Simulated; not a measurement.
# MoSO (2H monolayer (Janus)): band gap by G0W0 on PBE

Aim: the quasiparticle gap of MoSO (2H monolayer (Janus)), starting from PBE.

Program: an electronic-structure code. Level of theory: PBE, then G0W0 on it, plane waves, PAW. Results are calculated unless marked as measured.

Report form: the programs' logs are mostly left out.

In doubt: masses and optical values from hybrid runs of this build are listed as unsure (in some of the runs), which bears on the screening that GW takes from such a start.

### 1. Starting point

The cell holds 3 atoms: 1 Mo, 1 O and 1 S. Its edges and angles: a = 3.151 Å, b = 3.151 Å, c = 33.400 Å, α = 90.0°, β = 90.0°, γ = 120.0°. Vacuum lies along c.

The start is a generated structure, not a measured one. The Coulomb interaction is cut off across the vacuum.

### 2. Relaxing the structure

The structure is relaxed first.

This step: DFT, PBE, plane waves, PAW; PAW set soft_1.

The input, input.yaml:

```yaml
crystal:
  lattice:
    - [3.15060965, 0.0, 0.0]
    - [-1.575304825, 2.7285079943, 0.0]
    - [0.0, 0.0, 33.4]
  atoms:
    - { symbol: Mo, position: [0.3333333333, 0.6666666667, 0.5] }
    - { symbol: O, position: [0.6666666667, 0.3333333333, 0.5460506857] }
    - { symbol: S, position: [0.6666666667, 0.3333333333, 0.4539493143] }
  periodic: [true, true, false]
kpoints:
  mp_grid: { grid: [9, 9, 1] }
hamiltonian:
  xc: pbe
  pseudopotentials: { kind: paw, paw: { folder: soft_1 } }
scf:
  occupations: { method: fermi_dirac, width: 0.02 }
relax:
  f_tol: 0.01
  max_steps: 100
  cell: {}
```

On the command line:

```sh
$ dft run input.yaml --threads 4 --pin off --max-ram 17510MiB --backend cpu --events-out ev --progress --plain --runs-dir out
```

Run time: 17 s. Hardware: 4 threads of Arm Neoverse V2, shared host; peak memory 0.53 GiB.

Relaxation path:

| step | energy less that of the first step (eV) | largest force component (eV/Å) | volume (Å³) |
| --- | --- | --- | --- |
| 1 | 0.0000 | 5.1544 | 287.12 |
| 2 | -1.2292 | 1.5075 | 283.72 |
| 3 | -1.2794 | 1.3544 | 281.68 |
| 4 | -1.4791 | 0.9297 | 254.62 |
| 5 | -1.5027 | 0.3091 | 261.44 |
| 6 | -1.5045 | 0.0390 | 260.65 |
| 7 | -1.5046 | 0.0005 | 260.50 |
| 8* | -1.5019 | 0.0011 | 260.50 |
| 9 | -1.5019 | 0.0001 | 260.33 |
| 10* | -1.5019 | 0.0000 | 260.33 |

Relaxation steps marked * repeat the geometry before them on a plane-wave basis chosen anew for their cell, so energy and pressure can jump there.

Forces are held to the 6 operations that the run works with; a distortion that breaks them can't arise in this run.

| cell as run | before | after | change |
| --- | --- | --- | --- |
| a (Å) | 3.151 | 3.000 | -4.8 % |
| b (Å) | 3.151 | 3.000 | -4.8 % |

The atoms that moved most (Å, along periodic axes as changes of fractional coordinates times the final cell, across vacuum about the mean position):

| atom | dx | dy | dz | length |
| --- | --- | --- | --- | --- |
| O2 | 0.000 | 0.000 | -0.229 | 0.229 |
| Mo1 | 0.000 | 0.000 | 0.160 | 0.160 |
| S3 | 0.000 | 0.000 | 0.069 | 0.069 |

Final coordinates:

```cif
data_structure
_symmetry_space_group_name_H-M 'P 1'
_symmetry_Int_Tables_number 1
_cell_length_a 3.0000
_cell_length_b 3.0000
_cell_length_c 33.4000
_cell_angle_alpha 90.000
_cell_angle_beta 90.000
_cell_angle_gamma 120.000
_cell_volume 260.33
loop_
_atom_site_label
_atom_site_type_symbol
_atom_site_fract_x
_atom_site_fract_y
_atom_site_fract_z
_atom_site_occupancy
Mo1 Mo 0.33333 0.66667 0.50479 1
O2 O 0.66667 0.33333 0.53918 1
S3 S 0.66667 0.33333 0.45603 1
```

### 3. The PBE band structure

Levels along a band path and on the mesh show where this functional puts the band edges.

The cell differs from the one that the last finished run ended in (c 33.400 → 28.800 Å).

The input, input.yaml:

```yaml
crystal:
  lattice:
    - [3.0000149636, 0.0, 0.0]
    - [-1.5000074818, 2.5980891702, 0.0]
    - [0.0, 0.0, 28.8]
  atoms:
    - { symbol: Mo, position: [0.3333333333, 0.6666666667, 0.5083329186] }
    - { symbol: O, position: [0.6666666667, 0.3333333333, 0.5482210235] }
    - { symbol: S, position: [0.6666666667, 0.3333333333, 0.4517789765] }
  periodic: [true, true, false]
kpoints:
  mp_grid: { grid: [9, 9, 1] }
  band_path:
    path:
      - [0, 0, 0]
      - [0.5, 0, 0]
      - [0.3333333333333, 0.3333333333333, 0]
      - [0, 0, 0]
    npoints: 10
hamiltonian:
  xc: pbe
  pseudopotentials: { kind: paw, paw: { folder: soft_1 } }
scf:
  occupations: { method: fermi_dirac, width: 0.02 }
  n_extra_bands: 5
output:
  eigenvalues: true
  forces: true
  stress: true
  write_density: true
  write_potential: true
  elf: true
  volumetric_format: npy
```

Wall time 4 s (4 threads); peak memory 0.49 GiB; 12 s of CPU time.

This step gave:

```
filled bands                    : 13
gap                             : 1.088 eV
valence top at                  : Γ
conduction bottom at            : K
least direct gap                : 2.041 eV
cell height                     : 28.80 Å
thickness between outer atoms   : 2.778 Å
ionisation potential (top face) : 6.680 eV
electron affinity (top face)    : 5.592 eV
```

Over mesh and path the gap is 1.088 eV, from k = Γ to k = (0.333, 0.333, 0.000). The least direct gap found is 2.041 eV, at k = Γ. The program's warnings for this run: xc potential rough in thin density.

Electronic bands along the path, in eV, zero at the top of the highest nominally filled band:

| point | band 10 | band 11 | band 12 | band 13 | band 14 | band 15 | band 16 | band 17 |
| --- | --- | --- | --- | --- | --- | --- | --- | --- |
| Γ | -3.24 | -2.21 | -2.21 | 0.00 | 2.04 | 2.04 | 2.63 | 2.63 |
| halfway | -4.29 | -2.66 | -2.55 | -1.10 | 1.66 | 1.94 | 2.59 | 3.41 |
| M | -4.85 | -2.81 | -2.15 | -1.12 | 1.94 | 2.12 | 3.20 | 3.97 |
| halfway | -4.26 | -3.33 | -2.85 | -1.04 | 1.51 | 2.53 | 3.38 | 3.60 |
| K | -4.76 | -3.81 | -3.02 | -1.04 | 1.09 | 2.77 | 3.28 | 3.97 |
| halfway | -4.11 | -3.17 | -2.45 | -1.19 | 1.52 | 2.12 | 2.48 | 3.62 |
| Γ | -3.24 | -2.21 | -2.21 | 0.00 | 2.04 | 2.04 | 2.63 | 2.63 |

Valence density in the ca plane at fractional y = 0.333, with atoms of O and S within 0.2 Å of it. It is the smooth field of the valence electrons, not physical close to the nuclei.

Ten steps, logarithmic in the rise over the least value, from '0' (0.0 e/Å³) to '9' (7.0 e/Å³), each cell a mean:
```
00000000000013455544445654200000000000000000
00000000000024555654347986310000000000000000
00000000000024653554358997310000000000000000
00000000000024555654347886310000000000000000
00000000000012455544445553100000000000000000
00000000000001233344554321000000000000000000
00000000000001123335654211000000000000000000
00000000000001234444554321000000000000000000
```
Columns run along c (16.0 Å, from fractional 0.25 to 0.81 of the cell), rows up along a (3.0 Å). Atoms in or near the plane, at fractional coordinates: O at (0.55, 0.67), S at (0.45, 0.67).

Electrostatic potential energy in the ca plane at fractional y = 0.333, with atoms of O and S within 0.2 Å of it. With pseudopotentials it is smooth inside the atoms' cores, unlike the true potential.

Values in eV, 5 rows by 16 columns, each cell a mean:
```
 -1  -1  -1  -1  -1  -1 -14 -32 -11 -16 -14   1   1   1   1   1
 -1  -1  -1  -1  -1  -1 -23 -41 -11 -26 -30   1   1   1   1   1
 -1  -1  -1  -1  -1  -1 -14 -33 -11 -16 -14   1   1   1   1   1
 -1  -1  -1  -1  -1  -1  -4  -8 -19 -16  -2   1   1   1   1   1
 -1  -1  -1  -1  -1  -1  -3  -7 -19 -16  -2   1   1   1   1   1
```
Columns run along c (16.0 Å, from fractional 0.20 to 0.76 of the cell; values clipped at the 3rd and 97th percentile), rows up along a (3.0 Å). Atoms in or near the plane, at fractional coordinates: O at (0.55, 0.67), S at (0.45, 0.67).

### 4. One-shot GW

G0W0 replaces the xc potential by a self-energy built once from the orbitals of the start. Levels are corrected in the window of bands that the input names, at points of the mesh.

This step: G0W0 on PBE, plane waves, PAW; PAW set soft_1.

input.yaml, the sections that differ from step 3:

```yaml
kpoints:
  mp_grid: { grid: [6, 6, 1] }
scf:
  occupations: { method: fixed }
  convergence: { dr2_threshold: 1.0e-10 }
gw:
  n_empty_bands: 435
  ecut_chi: 90.0
  qp_bands: [v2, c2]
  qp_kpoints: band_edges
  screening: { model: contour_deformation }
# crystal, hamiltonian: as in step 3
# output: removed
```

Elapsed: 2.7 min, on 4 threads; peak memory 3.4 GiB.

Numbers from this step:

| Property | Result |
| --- | --- |
| bands summed | 448 |
| plane waves in the screening matrix | 447 |
| q-points in the mesh | 36 |
| G0W0 gap over the corrected points | 1.880 eV |
| k of the valence top | 0, 0, 0 |
| k of the conduction bottom | 0.3333, 0.3333, 0 |
| starting gap on the mesh | 1.088 eV |
| Z at the valence top | 0.7089 |
| Z at the conduction bottom | 0.7124 |
| least direct G0W0 gap over the corrected points | 2.946 eV |

Over 6 of 7 irreducible mesh points the G0W0 gap is 1.880 eV, from k = Γ to k = (0.333, 0.333, 0.000). The PBE gap of this run on the mesh is 1.088 eV. The two states that bound the G0W0 gap lie that far apart at the start, so the correction of the gap is 1.880 − 1.088 = +0.792 eV. The start of this run differs from the step before in mesh (9×9×1 and 6×6×1). The program's warnings for this run: metallic iterate.

Labels follow the order of the start: v1 is the top filled band, c1 the lowest empty one; levels that stay degenerate share a row, the window can cut a multiplet, doubted levels are not marked in this list, bands outside the window were not corrected, and the list may be a part of the corrected levels. Levels before and after the correction, in eV, zero at the valence-band top of each column:

|  | conduction bottom | valence top |
| --- | --- | --- |
| Kohn-Sham | 1.09 | 0.00 |
| G0W0 | 1.88 | 0.00 |

|  | level | occupation | energy (eV) |
| --- | --- | --- | --- |
| Kohn-Sham | Γ v2 | 2 | -2.208 |
| Kohn-Sham | Γ v1 | 2 | 0.000 |
| Kohn-Sham | Γ c1-c2 | 0 | 2.041 |
| Kohn-Sham | (0.333 0.333 0) v2 | 2 | -3.019 |
| Kohn-Sham | (0.333 0.333 0) v1 | 2 | -1.039 |
| Kohn-Sham | (0.333 0.333 0) c1 | 0 | 1.088 |
| Kohn-Sham | (0.333 0.333 0) c2 | 0 | 2.774 |
| G0W0 | Γ v2 | 2 | -2.342 |
| G0W0 | Γ v1 | 2 | 0.000 |
| G0W0 | Γ c1-c2 | 0 | 2.946 |
| G0W0 | (0.333 0.333 0) v2 | 2 | -3.272 |
| G0W0 | (0.333 0.333 0) v1 | 2 | -1.066 |
| G0W0 | (0.333 0.333 0) c1 | 0 | 1.880 |
| G0W0 | (0.333 0.333 0) c2 | 0 | 3.602 |

The parts of the quasiparticle energy for the two states that bound the G0W0 gap, in eV on the run's own scale (QP = start + Σx + Σc − Vxc, with Σc at the quasiparticle energy):

| edge | k | band | start | Σx | Σc | Vxc | Z | QP |
| --- | --- | --- | --- | --- | --- | --- | --- | --- |
| valence top | Γ | 13 | −5.797 | −21.338 | 1.332 | −19.998 | 0.709 | −5.805 |
| conduction bottom | (0.333, 0.333, 0.000) | 14 | −4.709 | −16.538 | −3.795 | −21.117 | 0.712 | −3.925 |

### 5. Spin-orbit coupling

This run has two-component orbitals with spin-orbit coupling.

This step: DFT, PBE with spin-orbit coupling, plane waves, PAW; PAW set soft_1.

The input, input.yaml:

```yaml
crystal:
  lattice:
    - [3.0000149636, 0.0, 0.0]
    - [-1.5000074818, 2.5980891702, 0.0]
    - [0.0, 0.0, 28.8]
  atoms:
    - { symbol: Mo, position: [0.3333333333, 0.6666666667, 0.5083329186] }
    - { symbol: O, position: [0.6666666667, 0.3333333333, 0.5482210235] }
    - { symbol: S, position: [0.6666666667, 0.3333333333, 0.4517789765] }
  periodic: [true, true, false]
kpoints:
  mp_grid: { grid: [9, 9, 1] }
  band_path:
    path:
      - [0, 0, 0]
      - [0.5, 0, 0]
      - [0.3333333333333, 0.3333333333333, 0]
      - [0, 0, 0]
    npoints: 10
hamiltonian:
  xc: pbe
  pseudopotentials: { kind: paw_fr, paw: { folder: soft_1 } }
scf:
  occupations: { method: fermi_dirac, width: 0.02 }
  n_extra_bands: 10
magnetization:
  noncollinear: true
  spin_orbit: true
output:
  eigenvalues: true
  forces: true
  stress: true
```

Run time: 17 s. Hardware: 4 threads; peak memory 1 GiB; 65 s of CPU time.

This step gave:

* filled bands: 26
* gap: 1.083 eV
* valence top at: Γ
* conduction bottom at: K
* least direct gap: 2.028 eV
* cell height: 28.80 Å
* thickness between outer atoms: 2.778 Å
* ionisation potential (top face): 6.678 eV
* electron affinity (top face): 5.596 eV

Over mesh and path the gap is 1.083 eV, from k = Γ to k = (0.333, 0.333, 0.000). The least direct gap found is 2.028 eV, at k = (0.050, 0.000, 0.000). PBE+SOC against PBE: 1.083 − 1.088 = −0.005 eV, with the same mesh, set of files (read in its fully relativistic form for the spin-orbit run) and cutoff, and both edges at the same k points.

### 6. The runs together

Each gap is the least one over the points named; times are wall times on shared hosts, not benchmarks. A G0W0 time includes the run's own self-consistent start. Rows marked * are further runs, not shown as steps, whose inputs differ from the G0W0 step on the same start in the columns given; solver thresholds can differ too.

| level | mesh | files, cutoff | bands summed, screening | points | gap (eV) | valence top | conduction bottom | least direct gap (eV) | time |
| --- | --- | --- | --- | --- | --- | --- | --- | --- | --- |
| PBE | 9×9×1 | soft_1 PAW, 420 eV | - | mesh and path | 1.088 | Γ | (0.333, 0.333, 0.000) | 2.041 | 4 s |
| PBE+SOC | 9×9×1 | soft_1 PAW, 420 eV | - | mesh and path | 1.083 | Γ | (0.333, 0.333, 0.000) | 2.028 | 17 s |
| G0W0@PBE* | 6×6×1 | soft_1 PAW, 420 eV | 84, 27 eV | 6 of 7 irreducible mesh points | 2.120 | Γ | (0.333, 0.333, 0.000) | 2.953 | 11 s |
| G0W0@PBE* | 6×6×1 | soft_1 PAW, 420 eV | 215, 54 eV | 6 of 7 irreducible mesh points | 1.913 | Γ | (0.333, 0.333, 0.000) | 2.941 | 34 s |
| G0W0@PBE | 6×6×1 | soft_1 PAW, 420 eV | 448, 90 eV | 6 of 7 irreducible mesh points | 1.880 | Γ | (0.333, 0.333, 0.000) | 2.946 | 2.7 min |
| G0W0@PBE* | 6×6×1 | soft_1 PAW, 420 eV | 812, 135 eV | 6 of 7 irreducible mesh points | 1.900 | Γ | (0.333, 0.333, 0.000) | 2.961 | 10 min |
| G0W0@PBE* | 9×9×1 | soft_1 PAW, 420 eV | 215, 54 eV | 10 of 12 irreducible mesh points | 1.916 | Γ | (0.333, 0.333, 0.000) | 2.941 | 100 s |
| G0W0@PBE* | 3×3×1 | soft_1 PAW, 420 eV | 215, 54 eV | all 3 irreducible mesh points | 1.780 | Γ | (0.333, 0.333, 0.000) | 2.776 | 9.9 s |

### 7. What came out

```
PBE gap over mesh and path                       : 1.088 eV, from k = Γ to k = (0.333, 0.333, 0.000)
G0W0@PBE gap over 6 of 7 irreducible mesh points : 1.880 eV, from k = Γ to k = (0.333, 0.333, 0.000)
PBE+SOC gap over mesh and path                   : 1.083 eV
GW settings                                      : 6×6×1 mesh, 435 empty bands, screening to 90 eV, PAW set soft_1 files
known limits                                     : finite bands, screening cutoff and k mesh; no spin-orbit coupling in G0W0; screening cutoff under 40 eV in some runs; crude mesh
```

Over 6 of 7 irreducible mesh points the G0W0 gap is 1.880 eV, from k = Γ to k = (0.333, 0.333, 0.000). The PBE gap of this run on the mesh is 1.088 eV. The two states that bound the G0W0 gap lie that far apart at the start, so the correction of the gap is 1.880 − 1.088 = +0.792 eV. The valence state moves by −5.805 − (−5.797) = −0.008 eV and the conduction state by −3.925 − (−4.709) = +0.784 eV, on the run's own scale; with 84 bands the edge states move by +0.407 and +1.439 eV, so the split between the edges depends on the bands and cutoff. Both edges that PBE shows over mesh and path lie at k points where levels were corrected. Levels at other points were not corrected, so a lower G0W0 gap elsewhere in the zone is not ruled out. From 84 bands and 27 eV to 812 bands and 135 eV the gap moves by 1.900 − 2.120 = −0.220 eV (rung by rung 2.120, 1.913, 1.880, 1.900 eV); bands and screening cutoff rise together, so their parts are not told apart. The gap turns back along the series (2.120, 1.913, 1.880, 1.900 eV), so no line is drawn and the limit is not known. With the 9×9×1 mesh in place of the 6×6×1 mesh and all else as in the G0W0@PBE row with 215 bands, the gap differs by 1.916 − 1.913 = +0.003 eV, and that of the start by 1.088 − 1.088 = +0.000 eV. With the 3×3×1 mesh in place of the 6×6×1 mesh and all else as in the G0W0@PBE row with 215 bands, the gap differs by 1.780 − 1.913 = −0.133 eV, and that of the start by 1.099 − 1.088 = +0.011 eV. G0W0 on other starts in this series, not shown as steps and not all at these settings: 2.111 eV on HSE06 (6×6×1, soft_1 PAW, 215 bands, 54 eV). PBE+SOC against PBE: 1.083 − 1.088 = −0.005 eV, with the same mesh, set of files (read in its fully relativistic form for the spin-orbit run) and cutoff, and both edges at the same k points. What spin-orbit coupling does to the G0W0 levels was not computed, so no sum with the G0W0 gap is formed. For the G0W0 step: the program's warnings for this run: metallic iterate. For the further run with 84 bands on the 6×6×1 mesh, the program warns: metallic iterate. For the further run with 215 bands on the 6×6×1 mesh, the program warns: metallic iterate. For the further run with 812 bands on the 6×6×1 mesh, the program warns: metallic iterate. For the further run with 215 bands on the 9×9×1 mesh, the program warns: metallic iterate. For the further run with 215 bands on the 3×3×1 mesh, the program warns: metallic iterate. The G0W0 runs are scalar-relativistic. G0W0 is shown with one set of atomic data (soft_1 PAW), so the error from the files is not known here. A screening cutoff under 40 eV is crude: G0W0@PBE with 84 bands at 27 eV. The 3×3×1 mesh is crude for this cell: the images of its supercell lie only 9 Å apart.

[Paths, hosts, dates, memory and timing lines, banners, echoed tables and standing remarks are left out of the program output.]

[Logs are printed without paths, hosts, clocks, repeated set-up lines and the standing remarks that a program may print on its own settings, such as how far it seeks lower states.]

[Runs of the session that timed out or met a known fault of the program may be left out.]

[Cells called generated may have been cut or substituted from an entry of the Crystallography Open Database or the Materials Project.]

[Hosts, paths, dates, database ids (printed as entryN), source tags and the programs' standing remarks are cut or masked in the printed files.]
